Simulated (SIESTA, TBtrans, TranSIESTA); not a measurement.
# two Ag(100) faces with their outer planes 3.7 Å apart: electron transport, part 2 of 2

Aim: the current through two Ag(100) faces with their outer planes 3.7 Å apart as the bias grows, with the potential solved under bias. The current runs along the third cell vector; the first and last atoms are layers of the leads.

SIESTA 5.4.2, TranSIESTA 5.4.2 and TBtrans 5.4.2; PBEsol, numerical atomic orbitals (DZP), PseudoDojo norm-conserving files converted to PSML; Green functions with half-infinite leads (the session's first sound run).

So far, transmission at the Fermi level: step 4 (T(E) at 0 V) 0.391; step 6 (bias 0.25 V) 0.390; step 8 (bias 0.5 V) 0.387; step 10 (bias 0.75 V) 0.377.

## (11) The open system under bias, bias 1 V

This step: PBEsol, numerical atomic orbitals (DZP), PseudoDojo norm-conserving files converted to PSML; open system by non-equilibrium Green functions (TranSIESTA 5.4.2).

The bias moves on to 1 V from the last converged density.

The input, DEV.fdf:

```
SystemLabel DEV
NumberOfAtoms 12
NumberOfSpecies 1
%block ChemicalSpeciesLabel
  1 47 Ag
%endblock ChemicalSpeciesLabel
LatticeConstant 1.0 Ang
%block LatticeVectors
  2.934493 0.000000 0.000000
  0.000000 2.934493 0.000000
  0.000000 0.000000 26.525000
%endblock LatticeVectors
AtomicCoordinatesFormat Ang
%block AtomicCoordinatesAndAtomicSpecies
  0.000000 0.000000 1.037500 1
  1.467247 1.467247 3.112500 1
  0.000000 0.000000 5.187500 1
  1.467247 1.467247 7.262500 1
  0.000000 0.000000 9.337500 1
  1.467247 1.467247 11.412500 1
  0.000000 0.000000 15.112500 1
  1.467247 1.467247 17.187500 1
  0.000000 0.000000 19.262500 1
  1.467247 1.467247 21.337500 1
  0.000000 0.000000 23.412500 1
  1.467247 1.467247 25.487500 1
%endblock AtomicCoordinatesAndAtomicSpecies
XC.Functional GGA
XC.Authors PBEsol
PAO.BasisSize DZP
PAO.EnergyShift 0.01 Ry
PAO.SplitNorm 0.15
Mesh.Cutoff 300 Ry
ElectronicTemperature 300 K
Spin non-polarized
MaxSCFIterations 120
SCF.MustConverge true
SCF.DM.Tolerance 0.002
SCF.H.Tolerance 0.03 eV
TS.SCF.DM.Tolerance 0.0001
TS.SCF.H.Tolerance 3.675e-04 Ry
SCF.Mixer.Method Pulay
SCF.Mixer.Weight 0.05
SCF.Mixer.History 4
WriteMullikenPop 1
%block kgrid.MonkhorstPack
  10 0 0 0.0
  0 10 0 0.0
  0 0 2 0.0
%endblock kgrid.MonkhorstPack
%block TS.Elecs
  Left
  Right
%endblock TS.Elecs
%block TS.Elec.Left
  HS ELEC.TSHS
  DM-init bulk
  chemical-potential Left
  semi-inf-direction -A3
  electrode-position 1
  bulk true
  Eta 0.0001 eV
  Out-of-core true
  tbt.Out-of-core false
%endblock TS.Elec.Left
%block TS.Elec.Right
  HS ELEC.TSHS
  DM-init bulk
  chemical-potential Right
  semi-inf-direction +A3
  electrode-position end -1
  bulk true
  Eta 0.0001 eV
  Out-of-core true
  tbt.Out-of-core false
%endblock TS.Elec.Right
%block TS.ChemPots
  Left
  Right
%endblock TS.ChemPots
%block TS.ChemPot.Left
  mu V/2
  contour.eq
    begin
      C-Left
      T-Left
    end
%endblock TS.ChemPot.Left
%block TS.Contour.C-Left
  part circle
  from -110.0 eV + V/2 to -10 kT + V/2
  points 40
  method g-legendre
%endblock TS.Contour.C-Left
%block TS.Contour.T-Left
  part tail
  from prev to inf
  points 10
  method g-fermi
%endblock TS.Contour.T-Left
%block TS.ChemPot.Right
  mu -V/2
  contour.eq
    begin
      C-Right
      T-Right
    end
%endblock TS.ChemPot.Right
%block TS.Contour.C-Right
  part circle
  from -110.0 eV - V/2 to -10 kT - V/2
  points 40
  method g-legendre
%endblock TS.Contour.C-Right
%block TS.Contour.T-Right
  part tail
  from prev to inf
  points 10
  method g-fermi
%endblock TS.Contour.T-Right
TS.Elecs.Neglect.Principal true
TS.Contours.Eq.Pole 2.5 eV
%block TS.Contours.nEq
  neq
%endblock TS.Contours.nEq
%block TS.Contour.nEq.neq
  part line
  from -|V|/2 - 5 kT to |V|/2 + 5 kT
  delta 0.02 eV
  method mid-rule
%endblock TS.Contour.nEq.neq
Diag.ParallelOverK true
SaveElectrostaticPotential true
DM.UseSaveDM true
SolutionMethod transiesta
TS.Voltage 1.0 eV
TS.SCF.dQ.Converge false
TS.Contours.nEq.Eta 0.005 eV
```

Started as:

```bash
$ OMP_NUM_THREADS=1 mpirun -n 8 siesta DEV.fdf > main.scf1.out
```

Wall time 11 min (8 MPI ranks of Arm Neoverse V2, shared host); peak memory 1.4 GiB.

Electrostatic, planar mean. The potential energy less that at 0 V, bias 1 V by z:

```tsv
z (Å)	potential energy less that at 0 V, bias 1 V (eV)
0	0.500
1	0.502
2	0.503
3	0.505
4	0.507
5	0.508
6	0.510
7	0.510
8	0.503
9	0.465
10	0.420
11	0.433
12	0.403
13	0.169
14	-0.139
15	-0.230
16	-0.255
17	-0.392
18	-0.494
19	-0.515
20	-0.514
21	-0.513
22	-0.511
23	-0.509
24	-0.508
25	-0.506
26	-0.504
```

The open region is not held to a fixed charge; it ends 1.2e-4 electron over neutrality, which is small. Between means over 1.5 Å inside either lead (below z = 11.4 and above 15.1 Å) the potential energy changes by 68.5 % of the bias.

## (12) Transmission and current under bias, bias 1 V

This step: PBEsol, numerical atomic orbitals (DZP), PseudoDojo norm-conserving files converted to PSML; open system by non-equilibrium Green functions (TBtrans 5.4.2).

The input, TBT.fdf:

```
TS.Voltage 1.0 eV
%block TBT.k
  18 0 0 0.0
  0 18 0 0.0
  0 0 1 0.0
%endblock TBT.k
%block TBT.Contour.line
  from -1.02 eV to 1.02 eV
  delta 0.04 eV
  method mid-rule
%endblock TBT.Contour.line
TBT.T.Bulk true
TBT.DOS.Gf true
TBT.T.Eig 0
TBT.Elecs.Eta 0.0001 eV
%include DEV.fdf
```

Started as:

```bash
$ OMP_NUM_THREADS=1 mpirun -n 8 tbtrans TBT.fdf > main.tbt1.out
```

The job ended after 66 s (8 MPI ranks; peak memory 0.33 GiB).

One spin; bias 1 V. Table of transmission by energy, zero at the mean Fermi level:

energy (eV), transmission and a bar from the least value:
```
   -1.000      0.265 
   -0.920      0.272 #
   -0.880      0.277 ##
   -0.800      0.285 ###
   -0.720      0.294 #####
   -0.640      0.303 ######
   -0.600      0.308 #######
   -0.520      0.317 ########
   -0.440      0.326 #########
   -0.360      0.335 ###########
   -0.320      0.339 ###########
   -0.240      0.348 #############
   -0.160      0.358 ##############
   -0.120      0.362 ###############
   -0.040      0.372 ################
    0.000      0.376 #################
    0.040      0.380 ##################
    0.120      0.387 ###################
    0.160      0.389 ###################
    0.240      0.392 ###################
    0.320      0.401 #####################
    0.360      0.405 #####################
    0.440      0.413 #######################
    0.520      0.416 #######################
    0.600      0.424 ########################
    0.640      0.428 #########################
    0.720      0.437 ##########################
    0.800      0.445 ###########################
    0.880      0.453 #############################
    0.920      0.457 #############################
    1.000      0.462 ##############################
```

The current is 28.8 μA for both spins, so I/V is 0.372 G0. TBtrans prints one spin, half of that.

## (13) Self-consistent junction under bias, bias 1.25 V

This step: PBEsol, numerical atomic orbitals (DZP), PseudoDojo norm-conserving files converted to PSML; open system by non-equilibrium Green functions (TranSIESTA 5.4.2).

The bias moves on to 1.25 V from the last converged density.

Edit DEV.fdf of step 11 so:

```diff
@@ -135,3 +135,3 @@
 SolutionMethod transiesta
-TS.Voltage 1.0 eV
+TS.Voltage 1.25 eV
 TS.SCF.dQ.Converge false
```

Started as:

```bash
$ OMP_NUM_THREADS=1 mpirun -n 8 siesta DEV.fdf > main.scf1.25.out
```

It took 5.1 min on 8 MPI ranks; peak memory 1.4 GiB.

Electrostatic, planar mean. The potential energy less that at 0 V, bias 1.25 V by z:

```tsv
z (Å)	potential energy less that at 0 V, bias 1.25 V (eV)
0	0.625
1	0.627
2	0.629
3	0.631
4	0.632
5	0.634
6	0.636
7	0.636
8	0.627
9	0.575
10	0.513
11	0.525
12	0.486
13	0.176
14	-0.272
15	-0.448
16	-0.440
17	-0.529
18	-0.613
19	-0.641
20	-0.644
21	-0.642
22	-0.640
23	-0.637
24	-0.635
25	-0.633
26	-0.630
```

The open region is not held to a fixed charge; it ends 1.3e-5 electron over neutrality, which is small. Between means over 1.5 Å inside either lead (below z = 11.4 and above 15.1 Å) the potential energy changes by 77.4 % of the bias.

## (14) Transmission and current under bias, bias 1.25 V

This step: PBEsol, numerical atomic orbitals (DZP), PseudoDojo norm-conserving files converted to PSML; open system by non-equilibrium Green functions (TBtrans 5.4.2).

Edit TBT.fdf of step 12 so:

```diff
@@ -1,2 +1,2 @@
-TS.Voltage 1.0 eV
+TS.Voltage 1.25 eV
 %block TBT.k
```

Started as:

```bash
$ OMP_NUM_THREADS=1 mpirun -n 8 tbtrans TBT.fdf > main.tbt1.25.out
```

Elapsed: 66 s, on 8 MPI ranks; peak memory 0.38 GiB.

One spin; bias 1.25 V. The transmission by energy, zero at the mean Fermi level:

energy (eV), transmission and a bar from the least value:
```
   -1.000      0.267 
   -0.920      0.274 #
   -0.800      0.287 ###
   -0.720      0.296 #####
   -0.600      0.310 #######
   -0.520      0.320 ########
   -0.440      0.328 ##########
   -0.320      0.343 ############
   -0.240      0.352 #############
   -0.160      0.361 ###############
   -0.040      0.374 #################
    0.000      0.377 #################
    0.040      0.379 #################
    0.160      0.387 ###################
    0.240      0.395 ####################
    0.320      0.403 #####################
    0.440      0.411 ######################
    0.520      0.420 ########################
    0.600      0.428 #########################
    0.720      0.440 ###########################
    0.800      0.448 ############################
    0.920      0.453 #############################
    1.000      0.460 ##############################
```

The current is 36.1 μA for both spins, so I/V is 0.372 G0. TBtrans prints one spin, half of that.

## (15) Self-consistent junction under bias, bias 1.5 V

This step: PBEsol, numerical atomic orbitals (DZP), PseudoDojo norm-conserving files converted to PSML; open system by non-equilibrium Green functions (TranSIESTA 5.4.2).

The bias moves on to 1.5 V from the last converged density.

Edit DEV.fdf of step 13 so:

```diff
@@ -135,3 +135,3 @@
 SolutionMethod transiesta
-TS.Voltage 1.25 eV
+TS.Voltage 1.5 eV
 TS.SCF.dQ.Converge false
```

Started as:

```bash
$ OMP_NUM_THREADS=1 mpirun -n 8 siesta DEV.fdf > main.scf1.5.out
```

It took 6.5 min on 8 MPI ranks; peak memory 1.4 GiB.

Electrostatic, planar mean. Table of potential energy less that at 0 V, bias 1.5 V by z:

z (Å), potential energy less that at 0 V, bias 1.5 V (eV) and a bar from the least value:
```
      0.0      0.750 ##############################
      0.5      0.751 ##############################
      1.0      0.753 ##############################
      1.5      0.754 ##############################
      2.0      0.755 ##############################
      2.5      0.756 ##############################
      3.0      0.758 ##############################
      3.5      0.759 ##############################
      4.0      0.760 ##############################
      4.5      0.761 ##############################
      5.0      0.763 ##############################
      5.5      0.764 ##############################
      6.0      0.765 ##############################
      6.5      0.766 ##############################
      7.0      0.766 ##############################
      7.5      0.768 ##############################
      8.0      0.757 ##############################
      8.5      0.725 #############################
      9.0      0.689 ############################
      9.5      0.650 ############################
     10.0      0.607 ###########################
     10.5      0.594 ###########################
     11.0      0.613 ###########################
     11.5      0.621 ###########################
     12.0      0.568 ##########################
     12.5      0.440 ########################
     13.0      0.211 ###################
     13.5     -0.067 ##############
     14.0     -0.319 #########
     14.5     -0.470 ######
     15.0     -0.531 #####
     15.5     -0.532 #####
     16.0     -0.523 #####
     16.5     -0.563 ####
     17.0     -0.634 ###
     17.5     -0.697 #
     18.0     -0.735 #
     18.5     -0.758 
     19.0     -0.767 
     19.5     -0.768 
     20.0     -0.771 
     20.5     -0.771 
     21.0     -0.770 
     21.5     -0.768 
     22.0     -0.767 
     22.5     -0.766 
     23.0     -0.764 
     23.5     -0.763 
     24.0     -0.762 
     24.5     -0.760 
     25.0     -0.759 
     25.5     -0.758 
     26.0     -0.757
```

The open region is not held to a fixed charge; it ends 1.1e-4 electron over neutrality, which is small. Between means over 1.5 Å inside either lead (below z = 11.4 and above 15.1 Å) the potential energy changes by 76.1 % of the bias.

## (16) Side by side

The series side by side:

```tsv
bias (V)	excess charge of the open region (e)
0.25	1.53e-4
0.5	1.88e-4
0.75	1.93e-4
1	1.20e-4
1.25	1.34e-5
1.5	1.05e-4
```

The runs together. Table of potential energy less that at 0 V by z:

```tsv
z (Å)	0.25 (eV)	0.5 (eV)	0.75 (eV)	1 (eV)	1.25 (eV)	1.5 (eV)
0	0.125	0.250	0.375	0.500	0.625	0.750
1	0.126	0.251	0.376	0.502	0.627	0.753
2	0.126	0.252	0.378	0.503	0.629	0.755
3	0.127	0.253	0.379	0.505	0.631	0.758
4	0.127	0.254	0.381	0.507	0.632	0.760
5	0.128	0.255	0.382	0.508	0.634	0.763
6	0.128	0.256	0.384	0.510	0.636	0.765
7	0.128	0.256	0.384	0.510	0.636	0.766
8	0.128	0.253	0.378	0.503	0.627	0.757
9	0.119	0.234	0.350	0.465	0.575	0.689
10	0.104	0.208	0.315	0.420	0.513	0.607
11	0.102	0.212	0.325	0.433	0.525	0.613
12	0.0918	0.196	0.304	0.403	0.486	0.568
13	0.0312	0.0716	0.138	0.169	0.176	0.211
14	-0.0542	-0.0961	-0.0675	-0.139	-0.272	-0.319
15	-0.0901	-0.157	-0.110	-0.230	-0.448	-0.531
16	-0.0903	-0.161	-0.140	-0.255	-0.440	-0.523
17	-0.106	-0.205	-0.279	-0.392	-0.529	-0.634
18	-0.122	-0.243	-0.370	-0.494	-0.613	-0.735
19	-0.128	-0.255	-0.386	-0.515	-0.641	-0.767
20	-0.128	-0.256	-0.385	-0.514	-0.644	-0.771
21	-0.128	-0.255	-0.384	-0.513	-0.642	-0.770
22	-0.128	-0.255	-0.383	-0.511	-0.640	-0.767
23	-0.127	-0.254	-0.382	-0.509	-0.637	-0.764
24	-0.127	-0.254	-0.381	-0.508	-0.635	-0.762
25	-0.127	-0.253	-0.379	-0.506	-0.633	-0.759
26	-0.126	-0.252	-0.378	-0.504	-0.630	-0.757
```

## (17) Transmission and current under bias, bias 1.5 V

This step: PBEsol, numerical atomic orbitals (DZP), PseudoDojo norm-conserving files converted to PSML; open system by non-equilibrium Green functions (TBtrans 5.4.2).

Edit TBT.fdf of step 14 so:

```diff
@@ -1,2 +1,2 @@
-TS.Voltage 1.25 eV
+TS.Voltage 1.5 eV
 %block TBT.k
```

Started as:

```bash
$ OMP_NUM_THREADS=1 mpirun -n 8 tbtrans TBT.fdf > main.tbt1.5.out
```

Wall time 66 s (8 MPI ranks); peak memory 0.35 GiB.

One spin; bias 1.5 V. Table of transmission by energy, zero at the mean Fermi level:

```tsv
energy (eV)	transmission
-1.000	0.265
-0.920	0.273
-0.880	0.276
-0.800	0.283
-0.720	0.293
-0.640	0.304
-0.600	0.308
-0.520	0.316
-0.440	0.327
-0.360	0.336
-0.320	0.340
-0.240	0.350
-0.160	0.358
-0.120	0.361
-0.040	0.366
0.000	0.367
0.040	0.372
0.120	0.380
0.160	0.385
0.240	0.392
0.320	0.397
0.360	0.401
0.440	0.409
0.520	0.418
0.600	0.426
0.640	0.430
0.720	0.436
0.800	0.439
0.880	0.446
0.920	0.448
1.000	0.454
```

The current is 42.8 μA for both spins, so I/V is 0.368 G0. TBtrans prints one spin, half of that. By hand: Landauer's sum over the window from -0.75 to 0.75 eV: T at five even points is 0.288, 0.334, 0.367, 0.402, 0.437, Simpson's rule gives a mean of 0.367, and I ≈ 77.48 µS × 0.367 × 1.5 V = 42.7 μA, with sharp Fermi edges.

## (18) Comparing the runs

Results by setting:

```tsv
bias (V)	current (A, both spins)
0.25	7.55e-6
0.5	1.50e-5
0.75	2.18e-5
1	2.88e-5
1.25	3.61e-5
1.5	4.28e-5
```

The runs together. Table of transmission by energy, zero at the mean Fermi level:

```tsv
energy (eV)	0.25	0.5	0.75	1	1.25	1.5
-1.000	0.277	0.274	0.266	0.265	0.267	0.265
-0.920	0.285	0.282	0.274	0.272	0.274	0.273
-0.840	0.294	0.291	0.283	0.281	0.284	0.279
-0.760	0.302	0.299	0.292	0.289	0.292	0.287
-0.680	0.311	0.308	0.300	0.299	0.300	0.297
-0.600	0.320	0.317	0.309	0.308	0.310	0.308
-0.520	0.329	0.326	0.318	0.317	0.320	0.316
-0.440	0.338	0.335	0.327	0.326	0.328	0.327
-0.360	0.347	0.344	0.335	0.335	0.338	0.336
-0.280	0.356	0.353	0.345	0.344	0.348	0.344
-0.200	0.365	0.363	0.354	0.353	0.356	0.354
-0.120	0.375	0.372	0.363	0.362	0.365	0.361
-0.040	0.385	0.382	0.373	0.372	0.374	0.366
0.000	0.390	0.387	0.377	0.376	0.377	0.367
0.040	0.395	0.391	0.382	0.380	0.379	0.372
0.120	0.404	0.401	0.391	0.387	0.383	0.380
0.200	0.414	0.410	0.400	0.392	0.391	0.389
0.280	0.424	0.420	0.404	0.397	0.399	0.393
0.360	0.433	0.427	0.407	0.405	0.407	0.401
0.440	0.442	0.431	0.415	0.413	0.411	0.409
0.520	0.446	0.434	0.424	0.416	0.420	0.418
0.600	0.450	0.443	0.431	0.424	0.428	0.426
0.680	0.455	0.451	0.434	0.433	0.435	0.433
0.760	0.464	0.456	0.442	0.441	0.444	0.437
0.840	0.472	0.459	0.451	0.449	0.451	0.443
0.920	0.470	0.468	0.459	0.457	0.453	0.448
1.000	0.478	0.475	0.467	0.462	0.460	0.454
```

## (19) Current against voltage

This step: PBEsol, numerical atomic orbitals (DZP), PseudoDojo norm-conserving files converted to PSML; open system by non-equilibrium Green functions (SIESTA post-processed).

The currents of all voltages are gathered, beside the estimate that a fixed zero-bias T(E) would give.

Current through one cell, both spins against bias:

```tsv
bias (V)	self-consistent (μA)	from the zero-bias transmission (μA)
0.000	0	0
0.250	7.55	7.57
0.500	15.0	15.1
0.750	21.8	22.7
1.000	28.8	30.3
1.250	36.1	37.9
1.500	42.8	45.4
```

## (20) Results

| Property | Result |
| --- | --- |
| conductance, first run | 0.391 G₀ |
| current at 1.5 V, first run | 42.8 μA |

The junction conducts 0.391 G0 at zero bias and carries 42.8 μA at 1.5 V. The junction passes 43 % of what the lead's channels allow. At 1.5 V the self-consistent current is 0.94 times what the zero-bias transmission gives. At 1.5 V, 76 % of the bias drops between the leads' faces. The geometry stands as built, unrelaxed. The transverse mesh and the energy step were not refined, so the conductance is not shown to be converged. TranSIESTA warns that the electrodes have fewer than the 20 k-points along the current that it recommends.

[Logs are printed without paths, hosts, clocks, repeated set-up lines and the standing remarks that a program may print on its own settings, such as how far it seeks lower states.]

[Hosts, paths, dates, database ids (printed as entryN), source tags and the programs' standing remarks are cut or masked in the printed files.]
